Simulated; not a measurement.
**Binding across the interface in Zr2CO2 MXene, 4 layers (80 atoms)**

How much energy holds the two parts of Zr2CO2 MXene, 4 layers (80 atoms) together, and how does it fall off with distance?

Method: Kohn-Sham DFT, PBE+D3(BJ), PAW (set soft_2), plane waves.

**1. Starting point**

The cell holds 80 atoms: 16 C, 32 Zr and 32 O. Its edges and angles: a = 6.752 Å, b = 6.752 Å, c = 40.780 Å, α = 90.0°, β = 90.0°, γ = 120.0°. It derives from Zr2CO2 (Zr2CO2 MXene). 4 layers of Zr2CO2 MXene (a = 3.31 Å), 2 x 2 cells, biaxial strain +2 %, every second layer slid by 0.000 of a1 + 2 a2; facing planes 2.84, 2.72, 2.82 Å apart; 14 Å of vacuum. Regions: layer 1, 20 atoms (4 C, 8 Zr and 8 O); layer 2, 20 atoms (4 C, 8 Zr and 8 O); layer 3, 20 atoms (4 C, 8 Zr and 8 O); layer 4, 20 atoms (4 C, 8 Zr and 8 O). Vacuum lies along c.

What the set-up can't give: The cell is under 6 Å thick along two periodic directions, so every atom has periodic images of itself close by, which move with it and show among its neighbours and in g(r).

**2. Single point at the start**

The forces at the start show how far the geometry lies from a minimum of this functional.

The input, input.yaml:

```yaml
crystal:
  lattice:
    - [6.7524, 0.0, 0.0]
    - [-3.3762, 5.84775, 0.0]
    - [0.0, 0.0, 40.78]
  atoms:
    - { symbol: C, position: [0.00404, 0.00017, 0.22835] }
    - { symbol: Zr, position: [0.16704, 0.33497, 0.26193] }
    - { symbol: Zr, position: [0.33202, 0.1635, 0.19448] }
    - { symbol: O, position: [0.33551, 0.16654, 0.28419] }
    - { symbol: O, position: [0.16881, 0.33586, 0.17151] }
    - { symbol: C, position: [0.00351, 0.50165, 0.2282] }
    - { symbol: Zr, position: [0.16715, 0.83519, 0.26144] }
    - { symbol: Zr, position: [0.33121, 0.66489, 0.19415] }
    - { symbol: O, position: [0.33593, 0.66698, 0.28433] }
    - { symbol: O, position: [0.16337, 0.83428, 0.17136] }
    - { symbol: C, position: [0.49751, 0.99558, 0.2283] }
    - { symbol: Zr, position: [0.6677, 0.33459, 0.26154] }
    - { symbol: Zr, position: [0.83174, 0.16714, 0.19407] }
    - { symbol: O, position: [0.83438, 0.1682, 0.28441] }
    - { symbol: O, position: [0.66602, 0.33446, 0.17153] }
    - { symbol: C, position: [0.49717, 0.49893, 0.22794] }
    - { symbol: Zr, position: [0.66697, 0.83423, 0.26152] }
    - { symbol: Zr, position: [0.83586, 0.66864, 0.19466] }
    - { symbol: O, position: [0.83563, 0.66683, 0.28463] }
    - { symbol: O, position: [0.66606, 0.83417, 0.17211] }
    - { symbol: C, position: [0.99932, 0.00106, 0.41044] }
    - { symbol: Zr, position: [0.16655, 0.33209, 0.44427] }
    - { symbol: Zr, position: [0.33832, 0.16875, 0.37657] }
    - { symbol: O, position: [0.3311, 0.16528, 0.46665] }
    - { symbol: O, position: [0.16821, 0.33432, 0.35418] }
    - { symbol: C, position: [0.00245, 0.50316, 0.41034] }
    - { symbol: Zr, position: [0.1682, 0.83495, 0.44432] }
    - { symbol: Zr, position: [0.33239, 0.6667, 0.37668] }
    - { symbol: O, position: [0.33379, 0.66827, 0.4668] }
    - { symbol: O, position: [0.16543, 0.83149, 0.35355] }
    - { symbol: C, position: [0.5011, 0.00124, 0.41046] }
    - { symbol: Zr, position: [0.66522, 0.33117, 0.44395] }
    - { symbol: Zr, position: [0.83564, 0.16572, 0.37638] }
    - { symbol: O, position: [0.83473, 0.16965, 0.46664] }
    - { symbol: O, position: [0.66523, 0.33266, 0.35389] }
    - { symbol: C, position: [0.49965, 0.50014, 0.4104] }
    - { symbol: Zr, position: [0.66684, 0.83411, 0.44408] }
    - { symbol: Zr, position: [0.83301, 0.66771, 0.37694] }
    - { symbol: O, position: [0.83546, 0.66831, 0.46707] }
    - { symbol: O, position: [0.66487, 0.82846, 0.35393] }
    - { symbol: C, position: [0.99981, 0.00213, 0.59003] }
    - { symbol: Zr, position: [0.16633, 0.33536, 0.62304] }
    - { symbol: Zr, position: [0.33231, 0.16612, 0.55683] }
    - { symbol: O, position: [0.3352, 0.16705, 0.64627] }
    - { symbol: O, position: [0.16737, 0.33307, 0.53344] }
    - { symbol: C, position: [0.99978, 0.5004, 0.58992] }
    - { symbol: Zr, position: [0.16479, 0.8338, 0.62335] }
    - { symbol: Zr, position: [0.33586, 0.66663, 0.55621] }
    - { symbol: O, position: [0.33681, 0.66889, 0.64645] }
    - { symbol: O, position: [0.16558, 0.83403, 0.53344] }
    - { symbol: C, position: [0.50258, 0.00105, 0.58997] }
    - { symbol: Zr, position: [0.66503, 0.33369, 0.62305] }
    - { symbol: Zr, position: [0.83208, 0.16468, 0.5566] }
    - { symbol: O, position: [0.83558, 0.16935, 0.64616] }
    - { symbol: O, position: [0.66712, 0.33436, 0.53345] }
    - { symbol: C, position: [0.50152, 0.50295, 0.5899] }
    - { symbol: Zr, position: [0.66344, 0.82998, 0.62355] }
    - { symbol: Zr, position: [0.83071, 0.66557, 0.5564] }
    - { symbol: O, position: [0.83484, 0.66636, 0.64631] }
    - { symbol: O, position: [0.66822, 0.83158, 0.53343] }
    - { symbol: C, position: [0.00078, 0.00289, 0.77226] }
    - { symbol: Zr, position: [0.16546, 0.33206, 0.80531] }
    - { symbol: Zr, position: [0.33608, 0.17063, 0.73857] }
    - { symbol: O, position: [0.33357, 0.16522, 0.82844] }
    - { symbol: O, position: [0.16499, 0.33403, 0.71563] }
    - { symbol: C, position: [0.00056, 0.49811, 0.77171] }
    - { symbol: Zr, position: [0.16658, 0.83207, 0.80581] }
    - { symbol: Zr, position: [0.33358, 0.66752, 0.73901] }
    - { symbol: O, position: [0.3368, 0.66827, 0.82777] }
    - { symbol: O, position: [0.16578, 0.83007, 0.71549] }
    - { symbol: C, position: [0.50117, 0.00191, 0.77208] }
    - { symbol: Zr, position: [0.66608, 0.3362, 0.80525] }
    - { symbol: Zr, position: [0.8319, 0.16617, 0.73818] }
    - { symbol: O, position: [0.83219, 0.16602, 0.82803] }
    - { symbol: O, position: [0.66543, 0.33157, 0.71491] }
    - { symbol: C, position: [0.50245, 0.49967, 0.77168] }
    - { symbol: Zr, position: [0.66781, 0.83435, 0.80599] }
    - { symbol: Zr, position: [0.83633, 0.66926, 0.73823] }
    - { symbol: O, position: [0.83647, 0.66944, 0.82837] }
    - { symbol: O, position: [0.66664, 0.83308, 0.71548] }
kpoints:
  mp_grid: { grid: [3, 3, 1] }
hamiltonian:
  xc: pbe
  dispersion: d3bj
scf:
  occupations: { method: fixed }
output:
  forces: true
```

Launch:

```sh
dft run input.yaml --threads 4 --pin off --max-ram 15872MiB --backend cpu --events-out ev --progress --plain --runs-dir out
```

Numbers of over 12 decimals in the logs are rounded to 6 here.

The log of the run:

```text
[...]
Pseudopotentials: kind: paw
Pseudopotential: C, paw, valence charge 4, recommended cutoff 420 eV (normal), C.paw
Pseudopotential: Zr, paw, valence charge 12, recommended cutoff 420 eV (normal), Zr.paw
Pseudopotential: O, paw, valence charge 6, recommended cutoff 420 eV (normal), O.paw
[... 5 lines on functional and potentials left out ...]
Crystal: 80 atoms, lattice volume = 1610.253 Å³
Basis set: ecut = 420 eV, 31517 PW (Γ), exchange–correlation on 96×96×576 points (8 copies of the dense FFT grid, shifted against one another)
Bands: 400, of which v1, the nominal top of the filled ones, is band 320 counted from 1 (319 counted from 0)
Symmetry: 1 space group operations
Space group: P1 (ITA 1), of the structure as read, at distance tolerance 1.2e-4 Å
k-points: 5 of 9 (time reversal used)
[... 7 lines on functional and potentials left out ...]
Initial density: superposition of atomic densities (neutral atoms: chi_scale 0, normalization atom), corrected by the library's trained network
Initial wavefunctions: pseudopotential atomic-orbital guess
[...]
SCF iter   1: F=—  HF=-156172.105070 eV  |F-HF|=—  |Δ(HF+E_count)|=         —  Δρ=4.90e-3  dr2=5.66e-1  ethr=1.77e-3  ⟨swp⟩=4.0  Hψ=6384  notcnv=0  defer=364
preconditioner: auto → Resta (q_TF=auto, 2.339 Å⁻¹)  ε∞=4.9  [insulator: Δε(μ)=0.978 eV  Ē_g=9.221 eV  n_scr=384 (ndim 8)  ℏωp=18.1 eV  f_vac=0.313  ε∞_Penn≈4.9  vacuum switching on, ρ_ref=6.2e-3 e/Å³]
[...]
SCF iter  11: F=—  HF=-156172.019529 eV  |F-HF|=—  |Δ(HF+E_count)|=   6.66e-9  Δρ=2.43e-6  dr2=1.50e-7  ethr=1.56e-11  ⟨swp⟩=4.8  Hψ=6237  notcnv=0
SCF iter  12: F=-156172.019529 eV  HF=-156172.019529 eV  |F-HF|=1.28e-9  |Δ(HF+E_count)|=   2.02e-8  Δρ=6.70e-7  dr2=1.05e-8  ethr=1.56e-11  ⟨swp⟩=2.0  Hψ=5075  notcnv=0
SCF 1 converged in 12 iterations: F = -156172.019529 eV  dr2 = 1.05e-8
[...]
SCF converged after 12 iterations
Free energy (F): -156172.019529 eV
Harris-Foulkes:  -156172.019529 eV  (|F-HF|=1.28e-9)
Internal energy: -156172.019529 eV  (E = F + TS)
E sigma→0 (E₀):  -156172.019529 eV
Fermi energy:    6.009430 eV
--- Per-component energies (eV) ---
[...]
Σ components = -156172.019529   (vs F -156172.019529, Δ=0.00e0)
--- Forces (eV/Å), atoms counted from 1 ---
  atom   1  C     -0.24984295    -0.03884355    -0.21007072
  atom   2  Zr     0.16925891     0.02249363     0.77880590
  atom   3  Zr    -0.10632793     0.37109672    -0.62676892
  atom   4  O     -0.05286753     0.09819238    -0.44340273
[...]
atom  80  O      0.06111247     0.00330411     0.68054935
  max |Σ_I F_I| component: 9.04e-6 eV/Å
```

Wall time 3.2 min (4 threads of Arm Neoverse V1, shared host); peak memory 8.1 GiB.

The column dr2 measures how far the density is from self-consistency, as an energy; F and HF (Harris–Foulkes) agree once it is small.

The r.m.s. force at the start is 0.42 eV/Å.

**3. Relaxation**

The atoms are relaxed in the fixed cell, aiming at the force tolerance of the input.

The input, input.yaml:

```yaml
crystal:
  lattice:
    - [6.7524, 0.0, 0.0]
    - [-3.3762, 5.84775, 0.0]
    - [0.0, 0.0, 40.78]
  atoms:
    [... the 80 atom lines of step 2 ...]
kpoints:
  mp_grid: { grid: [3, 3, 1] }
hamiltonian:
  xc: pbe
  dispersion: d3bj
scf:
  occupations: { method: fixed }
output:
  forces: true
relax:
  f_tol: 0.05
  max_steps: 120
```

The log of the run:

```text
[...]
Crystal: 80 atoms, lattice volume = 1610.253 Å³
Basis set: ecut = 420 eV, 31517 PW (Γ), exchange–correlation on 96×96×576 points (8 copies of the dense FFT grid, shifted against one another)
Bands: 400, of which v1, the nominal top of the filled ones, is band 320 counted from 1 (319 counted from 0)
Symmetry: 1 space group operations
[...]
k-points: 5 of 9 (time reversal used)
[...]
SCF iter   1: F=—  HF=-156172.105070 eV  |F-HF|=—  |Δ(HF+E_count)|=         —  Δρ=4.90e-3  dr2=5.66e-1  ethr=1.77e-3  ⟨swp⟩=4.0  Hψ=6384  notcnv=0  defer=364
[...]
SCF iter   6: F=—  HF=-156172.019549 eV  |F-HF|=—  |Δ(HF+E_count)|=   5.15e-5  Δρ=8.08e-5  dr2=2.05e-4  ethr=7.03e-8  ⟨swp⟩=3.2  Hψ=2909  notcnv=0  defer=390
SCF iter   7: F=-156172.019513 eV  HF=-156172.019532 eV  |F-HF|=1.96e-5  |Δ(HF+E_count)|=   1.66e-5  Δρ=3.80e-5  dr2=3.02e-5  ethr=9.77e-9  ⟨swp⟩=2.8  Hψ=6644  notcnv=0
SCF 1 converged in 7 iterations: F = -156172.019513 eV  dr2 = 3.02e-5
[...]
relax step   1: F+E_penalty+E_count = -156172.01951270 eV  Δ(F+E_penalty+E_count) = +0.000e0 eV  max|allowed force component| = 1.370e0 eV/Å  Δτ_max = 0.0000 Å  (7 SCF iters, dr2 threshold 6.25e-5 eV, accepted)
[...]
relax step   2: F+E_penalty+E_count = -156172.05767027 eV  Δ(F+E_penalty+E_count) = -3.816e-2 eV  max|allowed force component| = 1.543e0 eV/Å  Δτ_max = 0.1902 Å  (8 SCF iters, dr2 threshold 1.00e-4 eV, accepted)
[...]
relax step   3: F+E_penalty+E_count = -156173.14116974 eV  Δ(F+E_penalty+E_count) = -1.083e0 eV  max|allowed force component| = 1.776e-1 eV/Å  Δτ_max = 0.1913 Å  (8 SCF iters, dr2 threshold 1.00e-4 eV, accepted)
relax step   4: F+E_penalty+E_count = -156173.53195237 eV  Δ(F+E_penalty+E_count) = -3.908e-1 eV  max|allowed force component| = 1.776e-1 eV/Å  Δτ_max = 0.1956 Å  (12 SCF iters, accepted)
relax step   5: F+E_penalty+E_count = -156173.96665932 eV  Δ(F+E_penalty+E_count) = -4.347e-1 eV  max|allowed force component| = 1.988e-1 eV/Å  Δτ_max = 0.1927 Å  (12 SCF iters, accepted)
relax step   6: F+E_penalty+E_count = -156174.46226960 eV  Δ(F+E_penalty+E_count) = -4.956e-1 eV  max|allowed force component| = 2.464e-1 eV/Å  Δτ_max = 0.1924 Å  (8 SCF iters, dr2 threshold 3.95e-5 eV, accepted)
relax step   7: F+E_penalty+E_count = -156175.02056690 eV  Δ(F+E_penalty+E_count) = -5.583e-1 eV  max|allowed force component| = 2.702e-1 eV/Å  Δτ_max = 0.1947 Å  (8 SCF iters, dr2 threshold 6.07e-5 eV, accepted)
relax step   8: F+E_penalty+E_count = -156175.54965683 eV  Δ(F+E_penalty+E_count) = -5.291e-1 eV  max|allowed force component| = 2.420e-1 eV/Å  Δτ_max = 0.1936 Å  (8 SCF iters, dr2 threshold 7.30e-5 eV, accepted)
relax step   9: F+E_penalty+E_count = -156175.95395319 eV  Δ(F+E_penalty+E_count) = -4.043e-1 eV  max|allowed force component| = 1.523e-1 eV/Å  Δτ_max = 0.1955 Å  (8 SCF iters, dr2 threshold 4.70e-5 eV, accepted)
relax step  10: F+E_penalty+E_count = -156176.36167015 eV  Δ(F+E_penalty+E_count) = -4.077e-1 eV  max|allowed force component| = 6.241e-2 eV/Å  Δτ_max = 0.2000 Å  (10 SCF iters, dr2 threshold 9.19e-6 eV, accepted)
relax step  11: F+E_penalty+E_count = -156176.79247243 eV  Δ(F+E_penalty+E_count) = -4.308e-1 eV  max|allowed force component| = 2.433e-1 eV/Å  Δτ_max = 0.1950 Å  (13 SCF iters, accepted)
relax step  12: F+E_penalty+E_count = -156177.35239452 eV  Δ(F+E_penalty+E_count) = -5.599e-1 eV  max|allowed force component| = 2.548e-1 eV/Å  Δτ_max = 0.1915 Å  (10 SCF iters, dr2 threshold 9.94e-6 eV, accepted)
relax step  13: F+E_penalty+E_count = -156177.64164213 eV  Δ(F+E_penalty+E_count) = -2.892e-1 eV  max|allowed force component| = 9.715e-2 eV/Å  Δτ_max = 0.1951 Å  (9 SCF iters, dr2 threshold 6.49e-5 eV, accepted)
relax step  14: F+E_penalty+E_count = -156177.64211389 eV  Δ(F+E_penalty+E_count) = -4.718e-4 eV  max|allowed force component| = 1.403e-1 eV/Å  Δτ_max = 0.0179 Å  (9 SCF iters, accepted)
relax step  15: F+E_penalty+E_count = -156177.64819668 eV  Δ(F+E_penalty+E_count) = -6.083e-3 eV  max|allowed force component| = 2.819e-3 eV/Å  Δτ_max = 0.0069 Å  (7 SCF iters, dr2 threshold 2.86e-6 eV, accepted)
[...]
relax step  16: F+E_penalty+E_count = -156177.64819684 eV  Δ(F+E_penalty+E_count) = -1.625e-7 eV  max|allowed force component| = 2.656e-3 eV/Å  Δτ_max = 0.0000 Å  (3 SCF iters, accepted)
SCF converged after 3 iterations
Free energy (F): -156177.648197 eV
[...]
Internal energy: -156177.648197 eV  (E = F + TS)
E sigma→0 (E₀):  -156177.648197 eV
Fermi energy:    6.143330 eV
[...]
Σ components = -156177.648197   (vs F -156177.648197, Δ=0.00e0)
--- Forces (eV/Å), atoms counted from 1 ---
  atom   1  C      0.00002162     0.00008443    -0.00150704
  atom   2  Zr     0.00013441     0.00010991     0.00097772
  atom   3  Zr     0.00004735     0.00034666     0.00134444
  atom   4  O     -0.00017953     0.00004299    -0.00068774
[...]
atom  80  O      0.00003742    -0.00022240     0.00091320
  max |Σ_I F_I| component: 1.39e-5 eV/Å
--- Relaxed structure (16 steps of the walk, 16 accepted, 0 SCFs on fresh bases) ---
  F+E_penalty+E_count = -156177.64819684 eV   max|allowed force component| = 2.656e-3 eV/Å
  atoms:
    - { symbol: C, position: [0.000351694, 0.000330971, 0.279969] }
    - { symbol: Zr, position: [0.167015, 0.333658, 0.313837] }
    - { symbol: Zr, position: [0.333676, 0.166985, 0.246082] }
    - { symbol: O, position: [0.333687, 0.166993, 0.334043] }
[...]
- { symbol: O, position: [0.667084, 0.833700, 0.666059] }
```

Elapsed: 43 min, on 4 threads; peak memory 9.7 GiB; 2.8 h of CPU time.

The relaxation converged after 16 steps, 5.63 eV below its start, with a largest force component of 0.0027 eV/Å.

[end of part 1 of 3]

[Logs are printed without paths, hosts, clocks, repeated set-up lines and the standing remarks that a program may print on its own settings, such as how far it seeks lower states.]

[Hosts, paths, dates, database ids (printed as entryN), source tags and the programs' standing remarks are cut or masked in the printed files.]
